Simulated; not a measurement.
# Sb on Au(110), hollow start, 2x2 cell: work function, bands and core levels

Wanted: core-level shifts and unfolded surface bands for Sb on Au(110), hollow start, 2x2 cell. Spin–orbit coupling is left out of the bands throughout.

Main program and level: unnamed code; DFT, PBE, plane-wave PAW, scalar-relativistic; PAW set soft_1.

Report form: the programs' logs are mostly left out.

## 1. Set-up

The cell holds 5 atoms: 5 Au. Its edges and angles: a = 4.160 Å, b = 2.942 Å, c = 20.883 Å, α = 90.0°, β = 90.0°, γ = 90.0°. It derives from Au. Vacuum lies along c.

## 2. The clean face

The clean face is the reference for what the added atoms change.

Contents of input.yaml:

```yaml
crystal:
  lattice:
    - [4.16, 0.0, 0.0]
    - [0.0, 2.9415642097, 0.0]
    - [0.0, 0.0, 20.8831284195]
  atoms:
    - { symbol: Au, position: [0.0, 0.0, 0.640858407] }
    - { symbol: Au, position: [0.5, 0.5, 0.570429204] }
    - { symbol: Au, position: [0.0, 0.0, 0.5] }
    - { symbol: Au, position: [0.5, 0.5, 0.429570796] }
    - { symbol: Au, position: [0.0, 0.0, 0.359141593] }
kpoints:
  mp_grid: { grid: [10, 14, 1] }
scf:
  occupations: { method: fermi_dirac, width: 0.05 }
  n_extra_bands: 12
hamiltonian:
  xc: pbe
  pseudopotentials: { kind: paw, paw: { folder: soft_1 } }
output:
  forces: true
  write_potential: true
  volumetric_format: []
  dos:
    projected: true
    de: 0.05
    e_range: [-30, 12]
    method: { smearing: { sigma: 0.1, scheme: gaussian } }
efield:
  axis: 3
  dipole_correction: true
relax:
  f_tol: 0.03
  max_steps: 50
  constraints: [{ sites: [2, 3, 4] }]
```

On the command line:

```sh
$ dft run input.yaml --threads 8 --pin off --max-ram 40960MiB --backend cuda --events-out ev --progress --plain --runs-dir out
```

It took 4.5 s on 1 × NVIDIA GB200 with 8 threads of Arm Neoverse V2, shared host; peak memory 1.5 GiB.

Relaxation path:

```csv
step,energy less that of the first step (eV),largest force component (eV/Å)
1,0.0000,0.4733
2,-0.0401,0.1107
3,-0.0413,0.0339
4,-0.0415,0.0029
```

Forces are held to the 4 operations that the run works with; a distortion that breaks them can't arise in this run.

The atoms that moved most (Å):

```
atom     dx     dy      dz  length
 Au2  0.000  0.000   0.105   0.105
 Au1  0.000  0.000  -0.079   0.079
```

Final coordinates:

```xyz
5
Lattice="4.1600 0.0000 0.0000 0.0000 2.9416 0.0000 0.0000 0.0000 20.8831" Properties=species:S:1:pos:R:3
Au    0.0000    0.0000   13.3044
Au    2.0800    1.4708   12.0171
Au    0.0000    0.0000   10.4416
Au    2.0800    1.4708    8.9708
Au    0.0000    0.0000    7.5000
```

This step gave:

| Quantity | Value |
| --- | --- |
| free energy | -65754.6252 eV |
| energy at zero smearing | -65754.6185 eV |
| smearing term TS | 0.01338 eV |
| Fermi energy | 3.448 eV |
| symmetry operations | 4 |
| zero of energy | Fermi level |
| share of occupied states in no projected shell | 0.011 of the occupied states in the window |
| DOS at the Fermi level | 1.649 states/eV/cell |
| work function, upper face | 4.976 eV |
| work function, lower face | 5.000 eV |

This run's widths, added to any smearing of the DOS itself: Gaussian 0.6 eV, Lorentzian 0.05 eV plus 0.05 an eV of depth. Table of intensity by binding energy, zero at the Fermi level; values in % of the maximum within 13 eV:

| binding energy (eV) | 21.2 eV | 60 eV | 150 eV | 1486.7 eV | 8047.8 eV |
| --- | --- | --- | --- | --- | --- |
| -1.0 | 0.771 | 0.767 | 0.787 | 0.776 | 0.793 |
| -0.5 | 1.18 | 1.17 | 1.25 | 1.20 | 1.28 |
| 0.0 | 3.32 | 3.23 | 3.96 | 3.54 | 4.25 |
| 0.5 | 6.83 | 6.68 | 8.08 | 7.27 | 8.65 |
| 1.0 | 12.9 | 12.8 | 14.1 | 13.3 | 14.6 |
| 1.5 | 45.1 | 45.2 | 45.8 | 45.2 | 45.7 |
| 2.0 | 96.6 | 96.7 | 96.7 | 96.5 | 96.5 |
| 2.5 | 95.1 | 94.4 | 94.9 | 95.4 | 95.7 |
| 3.0 | 89.0 | 88.6 | 89.0 | 89.2 | 89.5 |
| 3.5 | 87.0 | 86.7 | 87.2 | 87.0 | 87.3 |
| 4.0 | 87.7 | 87.2 | 87.9 | 87.8 | 88.0 |
| 4.5 | 78.9 | 78.8 | 79.5 | 78.8 | 79.0 |
| 5.0 | 62.0 | 61.9 | 63.0 | 61.9 | 62.5 |
| 5.5 | 49.8 | 49.1 | 51.0 | 50.1 | 51.2 |
| 6.0 | 31.7 | 31.2 | 33.3 | 32.1 | 33.7 |
| 6.5 | 13.3 | 13.1 | 15.0 | 13.9 | 15.6 |
| 7.0 | 4.97 | 4.87 | 6.14 | 5.37 | 6.59 |
| 7.5 | 2.37 | 2.30 | 3.15 | 2.65 | 3.49 |
| 8.0 | 1.46 | 1.41 | 2.07 | 1.68 | 2.34 |
| 8.5 | 0.994 | 0.963 | 1.33 | 1.12 | 1.48 |
| 9.0 | 0.719 | 0.707 | 0.836 | 0.760 | 0.885 |
| 9.5 | 0.560 | 0.553 | 0.611 | 0.577 | 0.631 |
| 10.0 | 0.453 | 0.449 | 0.485 | 0.464 | 0.496 |

Maxima picked by a test of local sharpness, so broad peaks and shoulders can be missing; peaks within 0.45 eV of a curve's cut are left out. Valence peaks, by row:

```
photon energy (eV)  binding energy (eV)  height (% of the maximum within 13 eV)  main shell  its share (%)
              21.2                  3.8                                   89.63       Au 5d          99.83
              21.2                 2.15                                     100       Au 5d           99.9
                60                  3.8                                   89.08       Au 5d          99.95
                60                 2.15                                     100       Au 5d          99.97
               150                  3.8                                   89.81       Au 5d           98.9
               150                 2.15                                     100       Au 5d          99.32
              1487                  3.8                                   89.73       Au 5d          99.51
              1487                 2.15                                     100       Au 5d           99.7
              8048                  3.8                                   90.03       Au 5d          98.47
              8048                 2.15                                     100       Au 5d          99.05
```

The planar mean, electrostatic potential oscillates, so the rows of the table below give means over windows of 1 Å about each position, cut where the curve ends. Its maxima inside the range that stand out by 2 % of the span (Å: eV): 8.3: -6.19, 9.7: -6.49, 11.2: -5.07. Its minima: 7.5: -7.96, 9.0: -8.59, 10.4: -8.57, 12.6: -8.99.

From the Fermi level. The planar mean, electrostatic potential by z; means over each step:

z (Å), planar mean, electrostatic potential (eV) and a bar from the least value:
```
        0       4.99 ##############################
        1       5.00 ##############################
        2       5.00 ##############################
        3       5.00 ##############################
        4       5.00 ##############################
        5       4.95 ##############################
        6       4.18 ############################
        7      -3.54 ###########
        8      -6.95 ####
        9      -7.91 #
       10      -7.44 ###
       11      -6.43 #####
       12      -8.30 #
       13      -8.59 
       14      -1.57 ###############
       15       4.51 #############################
       16       4.95 ##############################
       17       4.97 ##############################
       18       4.98 ##############################
       19       4.98 ##############################
       20       4.98 ##############################
```

The spectra weight each projected shell by its atomic cross section (Dirac–Hartree–Slater) and angular factor, for unpolarised light with the analyser at 45° from the beam. Broadening, on top of any smearing of the DOS itself: a Gaussian of 0.6 eV and a Lorentzian of 0.05 eV plus 0.05 times the binding energy (full widths), Fermi edge at 77 K. Each atom is damped by exp[−depth/(λ cos θ)], θ = 0° from the normal, λ from the universal curve. Curves are cut 10 eV under the photon energy, above any shell that the free atom's threshold puts out of reach, or at the lower edge of the window: 10.2 eV at 21.2 eV, 10.2 eV at 60 eV, 10.2 eV at 150 eV, 10.2 eV at 1486.7 eV and 10.2 eV at 8047.8 eV. Dipole terms alone, which is rough above 3 keV; no background, satellites or final-state effects.

How the area divides among the shells (%):

```csv
shell,21.2 eV,60 eV,150 eV,1486.7 eV,8047.8 eV
Au 6s,0.3,0.1,2.5,1.1,3.6
Au 5d,99.7,99.9,97.4,98.8,96.3
```

Cross sections used, in Mb an electron:

| shell | 21.2 eV | 60 eV | 150 eV | 1486.7 eV | 8047.8 eV |
| --- | --- | --- | --- | --- | --- |
| Au 6s | 0.081 | 0.010 | 0.0060 | 2.8e-4 | 1.5e-5 |
| Au 5d | 3.0 | 1.3 | 0.027 | 0.0024 | 3.9e-5 |

At the Fermi level the DOS is 1.65 states/eV a cell.

## 3. Relaxing the atoms

System of this step: SbAu20. The cell holds 21 atoms: 1 Sb and 20 Au. Cell: a = 8.320 Å, b = 5.883 Å, c = 22.633 Å, α = 90.0°, β = 90.0°, γ = 90.0°. It derives from Au. How the cell was made: adsorbate; added: Sb; site: hollow; coverage 0.25 monolayer; cell: 2x2; on one face. Regions: ad, 1 atom (1 Sb); L1, 4 atoms (4 Au); L2, 4 atoms (4 Au); L3, 4 atoms (4 Au); rest, 8 atoms (8 Au). Vacuum lies along c.

The cut or typed positions aren't at rest, and spectra shift with geometry, so the relaxation comes first. 12 atoms are held to stand for the bulk. A dipole correction cancels the field between unlike faces.

Contents of input.yaml:

```yaml
crystal:
  lattice:
    - [8.32, 0.0, 0.0]
    - [0.0, 5.8831284195, 0.0]
    - [0.0, 0.0, 22.6331284195]
  atoms:
    - { symbol: Sb, position: [0.251191765, 0.25, 0.668627339] }
    - { symbol: Au, position: [0.0, 0.0, 0.591307051] }
    - { symbol: Au, position: [0.5, 0.0, 0.591307051] }
    - { symbol: Au, position: [0.0, 0.5, 0.591307051] }
    - { symbol: Au, position: [0.5, 0.5, 0.591307051] }
    - { symbol: Au, position: [0.25, 0.25, 0.526323454] }
    - { symbol: Au, position: [0.75, 0.25, 0.526323454] }
    - { symbol: Au, position: [0.25, 0.75, 0.526323454] }
    - { symbol: Au, position: [0.75, 0.75, 0.526323454] }
    - { symbol: Au, position: [0.0, 0.0, 0.461339856] }
    - { symbol: Au, position: [0.5, 0.0, 0.461339856] }
    - { symbol: Au, position: [0.0, 0.5, 0.461339856] }
    - { symbol: Au, position: [0.5, 0.5, 0.461339856] }
    - { symbol: Au, position: [0.25, 0.25, 0.396356259] }
    - { symbol: Au, position: [0.75, 0.25, 0.396356259] }
    - { symbol: Au, position: [0.25, 0.75, 0.396356259] }
    - { symbol: Au, position: [0.75, 0.75, 0.396356259] }
    - { symbol: Au, position: [0.0, 0.0, 0.331372661] }
    - { symbol: Au, position: [0.5, 0.0, 0.331372661] }
    - { symbol: Au, position: [0.0, 0.5, 0.331372661] }
    - { symbol: Au, position: [0.5, 0.5, 0.331372661] }
kpoints:
  mp_grid: { grid: [4, 6, 1] }
scf:
  occupations: { method: fermi_dirac, width: 0.05 }
  n_extra_bands: 16
hamiltonian:
  xc: pbe
  pseudopotentials: { kind: paw, paw: { folder: soft_1 } }
output:
  forces: true
  write_potential: true
  volumetric_format: []
efield:
  axis: 3
  dipole_correction: true
relax:
  f_tol: 0.03
  max_steps: 45
  constraints: [{ sites: [9, 10, 11, 12, 13, 14, 15, 16, 17, 18, 19, 20] }]
```

Run time: 7.3 s. Hardware: 1 × NVIDIA GB200 with 8 threads; peak memory 1.8 GiB.

Step by step:

```csv
step,energy less that of the first step (eV),largest force component (eV/Å)
1,0.0000,2.0407
2,-0.4328,1.3429
3,-0.6451,0.3736
4,-0.6885,0.0871
5,-0.6923,0.0160
```

The run keeps the 2 symmetry operations that it works with, so distortions that break them were not tested.

The atoms that moved most (Å):

| atom | dx | dy | dz | length |
| --- | --- | --- | --- | --- |
| Sb1 | -0.010 | 0.000 | -0.503 | 0.503 |
| Au9 | 0.000 | 0.000 | 0.236 | 0.236 |
| Au6 | 0.000 | 0.000 | -0.104 | 0.104 |
| Au7 | 0.000 | 0.000 | 0.101 | 0.101 |
| Au3 | -0.045 | -0.025 | 0.009 | 0.052 |
| Au5 | -0.045 | 0.025 | 0.009 | 0.052 |
| Au2 | 0.045 | -0.025 | 0.009 | 0.052 |
| Au4 | 0.045 | 0.025 | 0.009 | 0.052 |

Numbers from this step:

| Quantity | Value |
| --- | --- |
| free energy | -269503.9747 eV |
| energy at zero smearing | -269503.9349 eV |
| smearing term TS | 0.07961 eV |
| Fermi energy | 3.286 eV |
| symmetry operations | 2 |
| work function, upper face | 4.715 eV |
| work function, lower face | 4.984 eV |

The relaxation ends 33 meV an atom lower, with a largest force component of 0.016 eV/Å on the free atoms. Between step 2 and this run (21 atoms) the value for the work function, upper face moves from 4.98 eV to 4.72 eV (-5 %).

## 4. Layer-resolved bands, DOS and potential

This is the main run. States are solved along the surface zone's path and weighed by where they lie along the normal, since photoemission sees the top layers. The cell holds 4 small cells, so the bands are unfolded.

Contents of input.yaml:

```yaml
crystal:
  lattice:
    - [8.32, 0.0, 0.0]
    - [0.0, 5.8831284195, 0.0]
    - [0.0, 0.0, 22.6331284195]
  atoms:
    - { symbol: Sb, position: [0.250045776, 0.25, 0.6464003679] }
    - { symbol: Au, position: [0.0053785152, -0.0042285541, 0.5916886468] }
    - { symbol: Au, position: [0.4946277188, -0.0042674416, 0.5916843042] }
    - { symbol: Au, position: [0.0053785152, 0.5042285541, 0.5916886468] }
    - { symbol: Au, position: [0.4946277188, 0.5042674416, 0.5916843042] }
    - { symbol: Au, position: [0.2500172008, 0.25, 0.5217388137] }
    - { symbol: Au, position: [0.7499927051, 0.25, 0.530804775] }
    - { symbol: Au, position: [0.2499850335, 0.75, 0.5269873511] }
    - { symbol: Au, position: [0.7500122997, 0.75, 0.5367395274] }
    - { symbol: Au, position: [0.0, 0.0, 0.461339856] }
    - { symbol: Au, position: [0.5, 0.0, 0.461339856] }
    - { symbol: Au, position: [0.0, 0.5, 0.461339856] }
    - { symbol: Au, position: [0.5, 0.5, 0.461339856] }
    - { symbol: Au, position: [0.25, 0.25, 0.396356259] }
    - { symbol: Au, position: [0.75, 0.25, 0.396356259] }
    - { symbol: Au, position: [0.25, 0.75, 0.396356259] }
    - { symbol: Au, position: [0.75, 0.75, 0.396356259] }
    - { symbol: Au, position: [0.0, 0.0, 0.331372661] }
    - { symbol: Au, position: [0.5, 0.0, 0.331372661] }
    - { symbol: Au, position: [0.0, 0.5, 0.331372661] }
    - { symbol: Au, position: [0.5, 0.5, 0.331372661] }
kpoints:
  mp_grid: { grid: [6, 6, 1] }
scf:
  occupations: { method: fermi_dirac, width: 0.05 }
  n_extra_bands: 27
hamiltonian:
  xc: pbe
  pseudopotentials: { kind: paw, paw: { folder: soft_1 } }
output:
  forces: true
  write_potential: true
  volumetric_format: []
  dos:
    projected:
      site_lists:
        adsorbate: [0]
        layer_1: [1, 2, 3, 4]
        layer_2: [5, 6, 7, 8]
        layer_3: [9, 10, 11, 12]
        other_layers: [13, 14, 15, 16, 17, 18, 19, 20]
    de: 0.05
    e_range: [-30, 12]
    method: { smearing: { sigma: 0.15, scheme: gaussian } }
  eigenstates:
    kpoints:
      - [0.0, 0.0, 0.0]
      - [-0.125, 0.0, 0.0]
      - [-0.25, 0.0, 0.0]
      - [-0.375, 0.0, 0.0]
      - [0.5, 0.0, 0.0]
      - [0.375, 0.0, 0.0]
      # [... 9 more points ...]
      - [0.0, -0.2, 0.0]
      - [0.0, -0.1, 0.0]
    e_range: [-8.0, 4.0]
    unfold:
      supercell_matrix: [[2, 0, 0], [0, 2, 0], [0, 0, 1]]
      layers:
        axis: 3
        edges: [0.154641, 0.441184, 0.441284, 0.56411, 0.56421, 0.82313]
efield:
  axis: 3
  dipole_correction: true
```

Elapsed: 8.5 s, on 1 × NVIDIA GB200 with 8 threads; peak memory 4.1 GiB; 27 s of CPU time.

Numbers from this step:

* free energy: -269503.9785 eV
* energy at zero smearing: -269503.9417 eV
* smearing term TS: 0.07364 eV
* Fermi energy: 3.275 eV
* share of occupied states in no projected shell: 0.0109 of the occupied states in the window
* DOS at the Fermi level: 8.503 states/eV/cell
* work function, upper face: 4.720 eV
* work function, lower face: 4.998 eV

A(k,E), total over k along the path and E. Zero: Fermi level.

Ten even steps from '_' (0.19 eV⁻¹) to '@' (7.94 eV⁻¹), each cell a mean:
```
________________________________..______........::........________..______
____......______________________................______......____..__..____
..........__..________..________................................__..__....
..____..__............____________::::::::............................__..
..________..______________________..::::::::::............................
......__..________________________..----::::........__....................
............____________......__..::......................................
::::............::..............::::......................::::::::::::::::
==----------------------------==++======------========--::..::::::::--====
@@@@%%##**************++++++**%%%%%%%%%%%%##****##########==----==++##@@@@
**##%%%%############%%%%@@%%%%@@%%%%##########**++++++++##%%##******####**
****####%%##################@@##****++**************++****##%%####%%####**
##########################%%**++++========++++**++======++++##@@%%########
%%%%@@@@@@%%%%%%####****##****====----====++******##****####%%%%@@@@%%%%%%
%%%%####%%%%%%############++==================++##%%%%%%%%%%@@@@%%%%%%%%%%
======------====++++**************++++++++++++++****############**++++====
::::----------------==++****++==++++**++========++++++++++++++==------::::
::::------====------------====++++++++++++**++++--::::::::::--====--::::::
----------::::::::::::::::::::--==============------------::::::--++==----
==--::::........::......____..............________......__________..--====
........__________________....__________________________________________..
______..________________..________________________________________________
```
Columns: k along the path (Å⁻¹) from 0 to 3.65 (not evenly spaced); rows upwards: E (eV) from -7.7 to 2.34.

A(k,E), top over k along the path and E. Zero: Fermi level.

Values in eV⁻¹, 12 rows by 16 columns, each cell a mean:
```
0.15 0.23 0.16 0.18 0.13 0.24 0.20 0.20 0.18 0.26 0.39 0.37 0.33 0.19 0.20 0.14
0.20 0.26 0.30 0.23 0.25 0.18 0.17 0.39 0.40 0.40 0.28 0.26 0.31 0.26 0.21 0.19
0.25 0.24 0.27 0.20 0.18 0.14 0.17 0.34 0.52 0.42 0.35 0.31 0.30 0.29 0.30 0.28
0.41 0.42 0.30 0.26 0.25 0.25 0.28 0.48 0.56 0.46 0.39 0.38 0.40 0.37 0.40 0.39
0.60 0.48 0.48 0.53 0.49 0.41 0.44 0.56 0.44 0.43 0.44 0.43 0.41 0.46 0.48 0.60
1.51 1.34 1.20 1.18 1.15 1.08 1.27 1.23 1.16 1.02 1.02 1.13 1.14 0.88 1.10 1.47
1.33 1.39 1.35 1.30 1.34 1.39 1.48 1.21 1.18 1.24 1.15 1.05 1.26 1.52 1.49 1.34
1.34 1.38 1.37 1.30 1.23 1.35 0.94 0.70 0.73 0.97 1.16 1.18 1.30 1.64 1.54 1.37
0.64 0.64 0.72 0.87 1.05 1.07 1.03 1.04 1.02 0.99 1.08 1.22 1.17 1.00 0.80 0.66
0.38 0.55 0.62 0.58 0.52 0.51 0.60 0.67 0.70 0.66 0.50 0.38 0.36 0.48 0.54 0.37
0.61 0.38 0.28 0.27 0.24 0.19 0.24 0.30 0.28 0.21 0.19 0.18 0.16 0.14 0.35 0.64
0.11 0.14 0.09 0.06 0.06 0.08 0.07 0.05 0.05 0.05 0.05 0.04 0.04 0.05 0.06 0.09
```
Columns: k along the path (Å⁻¹) from 0 to 3.65 (not evenly spaced); rows upwards: E (eV) from -7.7 to 2.34.

A(k,E), middle over k along the path and E. Zero: Fermi level.

Ten even steps from '0' (0.08 eV⁻¹) to '9' (3.17 eV⁻¹), each cell a mean:
```
0000000000000000000000011000100000000
0000000000000000100000000000010000000
0000001000000000010011000110001000000
0000000000000000021111111101000000000
0000010000000000002222211111001000000
0000000000000000013322111000110110000
1011100000000000021111000001111111111
1111111111111000121100000000121111111
3222222222222233544433333332112222223
8765544554443457777776556667532334568
5677665555677778766665554444665445665
5556777666766686544455544444565556655
5555556677666654333334554333346665555
7789887766556543333345666666667777777
9988998877655433344334456667778999999
5544334555665555544444344667888776655
2222222223357864445433345666556533222
1123344434454567766677764322334653211
2333333333322234666666555444443346532
6422212222110022111111111111100001466
1221000000000110000000000000000000011
0012100000001100000000000000000000000
```
Columns: k along the path (Å⁻¹) from 0 to 3.65 (not evenly spaced); rows upwards: E (eV) from -7.7 to 2.34.

(Continued in part 2 of 3.)

[Logs are printed without paths, hosts, clocks, repeated set-up lines and the standing remarks that a program may print on its own settings, such as how far it seeks lower states.]

[Hosts, paths, dates, database ids (printed as entryN), source tags and the programs' standing remarks are cut or masked in the printed files.]

[Maps of the electrostatic potential energy from the program leave out the sawtooth potential of an applied field or a dipole correction, so their vacuum need not be flat; work functions include it.]
